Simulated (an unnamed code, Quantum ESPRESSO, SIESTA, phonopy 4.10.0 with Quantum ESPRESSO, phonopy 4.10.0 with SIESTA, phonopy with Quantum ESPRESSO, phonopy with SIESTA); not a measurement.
## Li3V (Pm-3m): converging finite-displacement phonons

Aim: how the phonons of Li3V (Pm-3m) from displaced cells move with one setting.

Method: DFT PBEsol, plane waves, GBRV ultrasoft pseudopotentials (first level), in Quantum ESPRESSO 7.5.

Report form: the programs' logs are mostly left out.

The structure was built from a prototype and need not be the compound's stable phase.

### 1. The starting structure

It takes space group Pm-3m (No. 221, cubic). Conventional cell: a = 4.191 Å, b = 4.191 Å, c = 4.191 Å, α = 90.00°, β = 90.00°, γ = 90.00°. V has 12 Li at 2.96 Å nearest. Nearest to Li lie 4 V at 2.96 Å and 8 Li at 2.96 Å. Farther neighbours are not listed.

### 2. A first look

A cheap run with smearing and empty bands tells whether the crystal has a gap, which sets the smearing width and the k meshes later on.

This step: DFT PBEsol, scalar-relativistic, plane waves, PAW; PAW set soft_1 (unnamed code).

input.yaml reads:

```yaml
crystal:
  lattice:
    - [4.19136548, 0.0, 0.0]
    - [0.0, 4.19136548, 0.0]
    - [0.0, 0.0, 4.19136548]
  atoms:
    - { symbol: V, position: [0.0, 0.0, 0.0] }
    - { symbol: Li, position: [0.0, 0.5, 0.5] }
    - { symbol: Li, position: [0.5, 0.0, 0.5] }
    - { symbol: Li, position: [0.5, 0.5, 0.0] }
kpoints:
  mp_grid: { grid: [4, 4, 4] }
hamiltonian:
  xc: pbesol
  pseudopotentials: { kind: paw, paw: { folder: soft_1 }, xc_functional: pbe }
scf:
  occupations: { method: gaussian, width: 0.1 }
output:
  forces: true
  stress: true
  eigenvalues: true
```

The run is started by

```console
dft run input.yaml --threads 4 --pin off --max-ram 9216MiB --backend cpu --events-out ev --progress --plain --runs-dir out
```

Wall time 0.45 s (4 threads of Arm Neoverse V1, shared host); peak memory 0.31 GiB; 1.2 s of CPU time.

Numbers from this step:

```
pressure          : -3.997 GPa
volume per atom   : 18.41 Å³
gap on the k-mesh : 0 eV
```

No gap opens on this mesh, so smearing is kept; the start stands at -4.0 GPa.

### 3. Relaxing the cell, Quantum ESPRESSO PBEsol

A level has its own equilibrium cell, which is sought here; levels that aren't relaxed below take the first one's cell. Plane waves with GBRV ultrasoft potentials: the basis doesn't move with the atoms and converges with the cutoff.

This step: DFT PBEsol, plane waves, GBRV ultrasoft pseudopotentials (Quantum ESPRESSO 7.5).

relax.py reads:

```python
import os
import numpy as np
from ase.io import read, write
from ase.calculators.espresso import Espresso, EspressoProfile
from ase.constraints import FixSymmetry
from ase.optimize import BFGS
from ase.filters import FrechetCellFilter

def calculator(label):
    return Espresso(profile=EspressoProfile(command='mpirun -n 4 pw.x -nk 4', pseudo_dir=os.path.abspath('pseudo')), directory=label,
                    pseudopotentials={'V': 'V.upf', 'Li': 'Li.upf'}, kpts=(10, 10, 10),
                    input_data=dict(ecutwfc=61.0, ecutrho=366.0, occupations='smearing', smearing='fd', degauss=0.00735, conv_thr=1e-10,
                                    mixing_beta=0.7, electron_maxstep=200, tprnfor=True, tstress=True))

atoms = read('POSCAR')
atoms.set_constraint(FixSymmetry(atoms, symprec=1e-3))
atoms.calc = calculator('relax')
opt = BFGS(FrechetCellFilter(atoms), trajectory='relax.traj')
if not opt.run(fmax=0.002, steps=80):
    raise RuntimeError('relaxation not converged')
print('cell', atoms.cell.cellpar().round(4), 'volume per atom', round(atoms.get_volume() / len(atoms), 4))
```

POSCAR reads:

```
V  Li
 1.0000000000000000
     4.1913654800000000    0.0000000000000000    0.0000000000000000
     0.0000000000000000    4.1913654800000000    0.0000000000000000
     0.0000000000000000    0.0000000000000000    4.1913654800000000
 V   Li 
   1   3
Direct
  0.0000000000000000  0.0000000000000000  0.0000000000000000
  0.0000000000000000  0.5000000000000000  0.5000000000000000
  0.5000000000000000  0.0000000000000000  0.5000000000000000
  0.5000000000000000  0.5000000000000000  0.0000000000000000
```

The run is started by

```console
python relax.py
```

Step by step:

```csv
step,energy less that of the first step (eV),volume (Å³)
1,0.0000,73.63
2,-0.0074,73.30
3,-0.1307,63.09
4,-0.1309,63.37
```

```csv
"conventional cell, symmetrised",before,after,change
a (Å),4.191,3.987,-4.9 %
b (Å),4.191,3.987,-4.9 %
c (Å),4.191,3.987,-4.9 %
volume (Å³/atom),18.41,15.84,-13.9 %
```

The relaxed structure:

```xyz
4
Lattice="3.9869 0.0000 0.0000 0.0000 3.9869 0.0000 0.0000 0.0000 3.9869" Properties=species:S:1:pos:R:3 pbc="T T T"
V     0.0000    0.0000    0.0000
Li    0.0000    1.9935    1.9935
Li    1.9935    0.0000    1.9935
Li    1.9935    1.9935    0.0000
```

Worked out from the results:

* volume per atom: 15.84 Å³

The cutoff is raised for this step, since the stress converges more slowly than the forces and a low one would shrink the cell.

### 4. Forces on displaced atoms, Quantum ESPRESSO PBEsol (own cell)

At the zone centre all cells move alike, so single atoms of the unit cell are moved, by 0.02 Å along the few directions that symmetry leaves unlike. A plane-wave run of another program serves as the yardstick of the series.

forces.py reads:

```python
import os
import numpy as np
from ase.io import read, write
from ase.calculators.espresso import Espresso, EspressoProfile
from glob import glob

def calculator(label):
    return Espresso(profile=EspressoProfile(command='mpirun -n 4 pw.x -nk 4', pseudo_dir=os.path.abspath('pseudo')), directory=label,
                    pseudopotentials={'V': 'V.upf', 'Li': 'Li.upf'}, kpts=(10, 10, 10),
                    input_data=dict(ecutwfc=45.0, ecutrho=270.0, occupations='smearing', smearing='fd', degauss=0.00735, conv_thr=1e-10,
                                    mixing_beta=0.7, electron_maxstep=200, tprnfor=True, tstress=False))

forces = []
for name in sorted(glob('POSCAR-*')):
    atoms = read(name, format='vasp')
    atoms.calc = calculator(name.replace('POSCAR', 'disp'))
    forces.append(atoms.get_forces())
    print(name, 'energy', round(atoms.get_potential_energy(), 6), 'eV  largest force', round(float(abs(forces[-1]).max()), 5), 'eV/A', flush=True)
np.save('forces.npy', np.array(forces))
```

POSCAR reads:

```
V  Li
 1.0000000000000000
     3.9869185000000007    0.0000000000000000    0.0000000000000000
     0.0000000000000000    3.9869185000000007    0.0000000000000000
     0.0000000000000000    0.0000000000000000    3.9869185000000007
 V   Li 
   1   3
Direct
  0.0000000000000000  0.0000000000000000  0.0000000000000000
  0.0000000000000000  0.5000000000000000  0.5000000000000000
  0.5000000000000000  0.0000000000000000  0.5000000000000000
  0.5000000000000000  0.5000000000000000  0.0000000000000000
```

displace.py reads:

```python
import phonopy
from phonopy.interface.calculator import read_crystal_structure, write_supercells_with_displacements

cell, info = read_crystal_structure('POSCAR', interface_mode='vasp')
ph = phonopy.Phonopy(cell, supercell_matrix=[1, 1, 1], primitive_matrix='P')
ph.generate_displacements(distance=0.02)
write_supercells_with_displacements('vasp', ph.supercell, ph.supercells_with_displacements)
ph.save('phonopy_disp.yaml')
print(len(ph.supercells_with_displacements), 'displaced supercells of', len(ph.supercell), 'atoms')
```

The run is started by

```console
python displace.py
python forces.py
```

The largest force components lie between 0.044 and 0.075 eV/Å. The forces are taken at 45 Ry, well under the cutoff of the relaxation, so they carry a larger basis error.

### 5. From forces to phonons, Quantum ESPRESSO PBEsol (own cell)

Forces over shifts give the constants, symmetry fills in the rest, and the drift of the forces is removed so that the acoustic modes vanish at Γ.

phonons.py reads:

```python
import numpy as np
import phonopy

ph = phonopy.load('phonopy_disp.yaml', produce_fc=False, is_nac=False)
f = np.load('forces.npy')
ph.forces = f - f.mean(axis=1, keepdims=True)
ph.produce_force_constants()
ph.symmetrize_force_constants()
ph.run_qpoints([[0, 0, 0]])
print('THz', np.round(ph.qpoints.frequencies[0], 3))
ph.set_irreps([0, 0, 0], degeneracy_tolerance=0.05)
ph.show_irreps()
```

The run is started by

```console
python phonons.py
```

Worked out from the results:

* highest optical zone-centre mode (no LO-TO term): 413.7 cm⁻¹
* lowest optical zone-centre mode: 202.0 cm⁻¹

No LO-TO term; unit eigenvectors of the mass-weighted matrix. The modes at Γ (shares of kinetic energy by element, %):

```csv
mode,frequency (cm⁻¹),symmetry,V %,Li %
1,0.0,T1u,71,29
2,0.0,T1u,71,29
3,0.0,T1u,71,29
4,202.0,T1u,23,77
5,202.0,T1u,23,77
6,202.0,T1u,23,77
7,347.5,T2u,0,100
8,347.5,T2u,0,100
9,347.5,T2u,0,100
10,413.7,T1u,6,94
11,413.7,T1u,6,94
12,413.7,T1u,6,94
```

Displacements in mode 6 (202.0 cm⁻¹), the largest set to 1:
```
V1  -0.22  0.00  0.00
Li2  1.00  0.00  0.00
Li3  0.30  0.00  0.00
Li4  0.30  0.00  0.00
```

Displacements in mode 9 (347.5 cm⁻¹), the largest set to 1:
```
V1   0.00  0.00  0.00
Li2  0.00  0.00 -1.00
Li3  0.18  0.00  1.00
Li4 -0.18  0.00  0.00
```

The lowest optical mode at Γ lies at 202 cm⁻¹.

### 6. Displaced cells, smearing 0.1 eV

Smearing blurs the Fermi surface: a wide one hides anomalies, a narrow one needs more k-points. Strictly confined atomic orbitals (DZP) keep the basis small; forces then carry an error of the basis and a ripple from the real-space grid.

This step: DFT PBEsol, numerical atomic orbitals (DZP), PseudoDojo norm-conserving pseudopotentials converted to PSML (SIESTA 5.4.2).

forces.py reads:

```python
import os
import numpy as np
from ase.io import read, write
from ase.units import Rydberg
from ase.calculators.siesta import Siesta
from ase.calculators.siesta.parameters import Species
from glob import glob

def calculator(label):
    return Siesta(label='siesta', directory=label, command='mpirun -n 4 siesta < PREFIX.fdf > PREFIX.out', xc='PBEsol', basis_set='DZP',
                  energy_shift=0.005 * Rydberg, mesh_cutoff=800 * Rydberg, spin='non-polarized', pseudo_path=os.path.abspath('pseudo'), symlink_pseudos=True,
                  species=[Species(symbol=e, basis_set='DZP', pseudopotential=e + '.psml') for e in ['V', 'Li']],
                  fdf_arguments={'kgrid.MonkhorstPack': ['10 0 0 0.0', '0 10 0 0.0', '0 0 10 0.0'], 'SCF.DM.Tolerance': 1e-6, 'MaxSCFIterations': 200, 'SCF.MustConverge': True,
                                 'ElectronicTemperature': '0.1 eV', 'SCF.Mixer.Weight': 0.2, 'SCF.Mixer.History': 8, 'Diag.ParallelOverK': True, 'PAO.Polarization.NonPerturbative': True,
                                 'Grid.CellSampling': ['0.5 0.5 0.0', '0.5 0.0 0.5', '0.0 0.5 0.5']})

forces = []
for name in sorted(glob('POSCAR-*')):
    atoms = read(name, format='vasp')
    atoms.calc = calculator(name.replace('POSCAR', 'disp'))
    forces.append(atoms.get_forces())
    print(name, 'energy', round(atoms.get_potential_energy(), 6), 'eV  largest force', round(float(abs(forces[-1]).max()), 5), 'eV/A', flush=True)
np.save('forces.npy', np.array(forces))
```

POSCAR is that of step 4.

displace.py is that of step 4.

The run is started by

```console
python displace.py
python forces.py
```

The largest force components lie between 0.046 and 0.074 eV/Å.

### 7. Force constants by phonopy, smearing 0.1 eV

phonons.py is that of step 5.

The run is started by

```console
python phonons.py
```

The highest optical mode goes from 414 cm⁻¹ in the first run to 426 cm⁻¹ in the same cell.

### 8. The two compared: Quantum ESPRESSO PBEsol GBRV ultrasoft 45 (own cell) and SIESTA PBEsol DZP, width 0.1 eV

Both runs label their modes, so like is set beside like.

Worked out from the results:

| Property | Result |
| --- | --- |
| root-mean-square difference | 8.29 cm⁻¹ |
| largest difference | 12.34 cm⁻¹ |

Optical modes, paired by symmetry label. Frequencies side by side, by row:

```csv
q (reciprocal lattice),mode,Quantum ESPRESSO PBEsol GBRV ultrasoft 45 (own cell) (cm⁻¹),"SIESTA PBEsol DZP, width 0.1 eV (cm⁻¹)"
0 0 0,4,202,205.5
0 0 0,5,202,205.5
0 0 0,6,202,205.5
0 0 0,7,347.5,353.9
0 0 0,8,347.5,353.9
0 0 0,9,347.5,353.9
0 0 0,10,413.7,426.1
0 0 0,11,413.7,426.1
0 0 0,12,413.7,426.1
```

The largest difference on the solved modes is 12.3 cm⁻¹, 3.0 % of the first level's highest frequency, on a mode that goes from 414 to 426 cm⁻¹.

### 9. Forces on displaced atoms, smearing 0.02 eV

Edit forces.py of step 6 so:

```diff
@@ -13,3 +13,3 @@
                   fdf_arguments={'kgrid.MonkhorstPack': ['10 0 0 0.0', '0 10 0 0.0', '0 0 10 0.0'], 'SCF.DM.Tolerance': 1e-6, 'MaxSCFIterations': 200, 'SCF.MustConverge': True,
-                                 'ElectronicTemperature': '0.1 eV', 'SCF.Mixer.Weight': 0.2, 'SCF.Mixer.History': 8, 'Diag.ParallelOverK': True, 'PAO.Polarization.NonPerturbative': True,
+                                 'ElectronicTemperature': '0.02 eV', 'SCF.Mixer.Weight': 0.2, 'SCF.Mixer.History': 8, 'Diag.ParallelOverK': True, 'PAO.Polarization.NonPerturbative': True,
                                  'Grid.CellSampling': ['0.5 0.5 0.0', '0.5 0.0 0.5', '0.0 0.5 0.5']})
```

POSCAR is that of step 6.

displace.py is that of step 6.

The run is started by

```console
python displace.py
python forces.py
```

The largest force components lie between 0.045 and 0.074 eV/Å.

### 10. Force constants by phonopy, smearing 0.02 eV

phonons.py is that of step 7.

The run is started by

```console
python phonons.py
```

The highest optical mode goes from 414 cm⁻¹ in the first run to 422 cm⁻¹ in the same cell.

### 11. Side by side: Quantum ESPRESSO PBEsol GBRV ultrasoft 45 (own cell) and SIESTA PBEsol DZP, width 0.02 eV

Worked out from the results:

* root-mean-square difference: 6.96 cm⁻¹
* largest difference: 8.56 cm⁻¹

Optical modes, paired by symmetry label. Frequencies side by side, by row:

```csv
q (reciprocal lattice),mode,Quantum ESPRESSO PBEsol GBRV ultrasoft 45 (own cell) (cm⁻¹),"SIESTA PBEsol DZP, width 0.02 eV (cm⁻¹)"
0 0 0,4,202,195.6
0 0 0,5,202,195.6
0 0 0,6,202,195.6
0 0 0,7,347.5,353
0 0 0,8,347.5,353
0 0 0,9,347.5,353
0 0 0,10,413.7,422.3
0 0 0,11,413.7,422.3
0 0 0,12,413.7,422.3
```

The largest difference on the solved modes is 8.6 cm⁻¹, 2.1 % of the first level's highest frequency, on a mode that goes from 414 to 422 cm⁻¹.

### 12. Forces on displaced atoms, smearing 0.05 eV

Edit forces.py of step 9 so:

```diff
@@ -13,3 +13,3 @@
                   fdf_arguments={'kgrid.MonkhorstPack': ['10 0 0 0.0', '0 10 0 0.0', '0 0 10 0.0'], 'SCF.DM.Tolerance': 1e-6, 'MaxSCFIterations': 200, 'SCF.MustConverge': True,
-                                 'ElectronicTemperature': '0.02 eV', 'SCF.Mixer.Weight': 0.2, 'SCF.Mixer.History': 8, 'Diag.ParallelOverK': True, 'PAO.Polarization.NonPerturbative': True,
+                                 'ElectronicTemperature': '0.05 eV', 'SCF.Mixer.Weight': 0.2, 'SCF.Mixer.History': 8, 'Diag.ParallelOverK': True, 'PAO.Polarization.NonPerturbative': True,
                                  'Grid.CellSampling': ['0.5 0.5 0.0', '0.5 0.0 0.5', '0.0 0.5 0.5']})
```

POSCAR is that of step 9.

displace.py is that of step 9.

The run is started by

```console
python displace.py
python forces.py
```

The largest force components lie between 0.045 and 0.074 eV/Å.

### 13. Force constants by phonopy, smearing 0.05 eV

phonons.py is that of step 10.

The run is started by

```console
python phonons.py
```

The highest optical mode goes from 414 cm⁻¹ in the first run to 423 cm⁻¹ in the same cell.

### 14. Side by side: Quantum ESPRESSO PBEsol GBRV ultrasoft 45 (own cell) and SIESTA PBEsol DZP, width 0.05 eV

Numbers from this step:

```yaml
root_mean_square_difference: 6.78 cm⁻¹
largest_difference: 9.55 cm⁻¹
```

Optical modes, paired by symmetry label. Frequencies side by side, by row:

```csv
q (reciprocal lattice),mode,Quantum ESPRESSO PBEsol GBRV ultrasoft 45 (own cell) (cm⁻¹),"SIESTA PBEsol DZP, width 0.05 eV (cm⁻¹)"
0 0 0,4,202,198.4
0 0 0,5,202,198.4
0 0 0,6,202,198.4
0 0 0,7,347.5,353.2
0 0 0,8,347.5,353.2
0 0 0,9,347.5,353.2
0 0 0,10,413.7,423.3
0 0 0,11,413.7,423.3
0 0 0,12,413.7,423.3
```

The largest difference on the solved modes is 9.6 cm⁻¹, 2.3 % of the first level's highest frequency, on a mode that goes from 414 to 423 cm⁻¹.

### 15. Forces on displaced atoms, smearing 0.2 eV

Edit forces.py of step 12 so:

```diff
@@ -13,3 +13,3 @@
                   fdf_arguments={'kgrid.MonkhorstPack': ['10 0 0 0.0', '0 10 0 0.0', '0 0 10 0.0'], 'SCF.DM.Tolerance': 1e-6, 'MaxSCFIterations': 200, 'SCF.MustConverge': True,
-                                 'ElectronicTemperature': '0.05 eV', 'SCF.Mixer.Weight': 0.2, 'SCF.Mixer.History': 8, 'Diag.ParallelOverK': True, 'PAO.Polarization.NonPerturbative': True,
+                                 'ElectronicTemperature': '0.2 eV', 'SCF.Mixer.Weight': 0.2, 'SCF.Mixer.History': 8, 'Diag.ParallelOverK': True, 'PAO.Polarization.NonPerturbative': True,
                                  'Grid.CellSampling': ['0.5 0.5 0.0', '0.5 0.0 0.5', '0.0 0.5 0.5']})
```

POSCAR is that of step 12.

displace.py is that of step 12.

The run is started by

```console
python displace.py
python forces.py
```

The largest force components lie between 0.046 and 0.077 eV/Å.

### 16. From forces to phonons, smearing 0.2 eV

phonons.py is that of step 13.

The run is started by

```console
python phonons.py
```

The highest optical mode goes from 414 cm⁻¹ in the first run to 431 cm⁻¹ in the same cell.

### 17. Side by side: Quantum ESPRESSO PBEsol GBRV ultrasoft 45 (own cell) and SIESTA PBEsol DZP, width 0.2 eV

Worked out from the results:

- root-mean-square difference: 13.98 cm⁻¹
- largest difference: 17.17 cm⁻¹

Optical modes, paired by symmetry label. Frequencies side by side, by row:

```csv
q (reciprocal lattice),mode,Quantum ESPRESSO PBEsol GBRV ultrasoft 45 (own cell) (cm⁻¹),"SIESTA PBEsol DZP, width 0.2 eV (cm⁻¹)"
0 0 0,4,202,216.9
0 0 0,5,202,216.9
0 0 0,6,202,216.9
0 0 0,7,347.5,355.8
0 0 0,8,347.5,355.8
0 0 0,9,347.5,355.8
0 0 0,10,413.7,430.9
0 0 0,11,413.7,430.9
0 0 0,12,413.7,430.9
```

The largest difference on the solved modes is 17.2 cm⁻¹, 4.2 % of the first level's highest frequency, on a mode that goes from 414 to 431 cm⁻¹.

(Part 1 of 2 ends here.)

[Host names and launcher messages were left out of these logs when they were recorded.]

[Logs are printed without paths, hosts, clocks, repeated set-up lines and the standing remarks that a program may print on its own settings, such as how far it seeks lower states.]

[Hosts, paths, dates, database ids (printed as entryN), source tags and the programs' standing remarks are cut or masked in the printed files.]
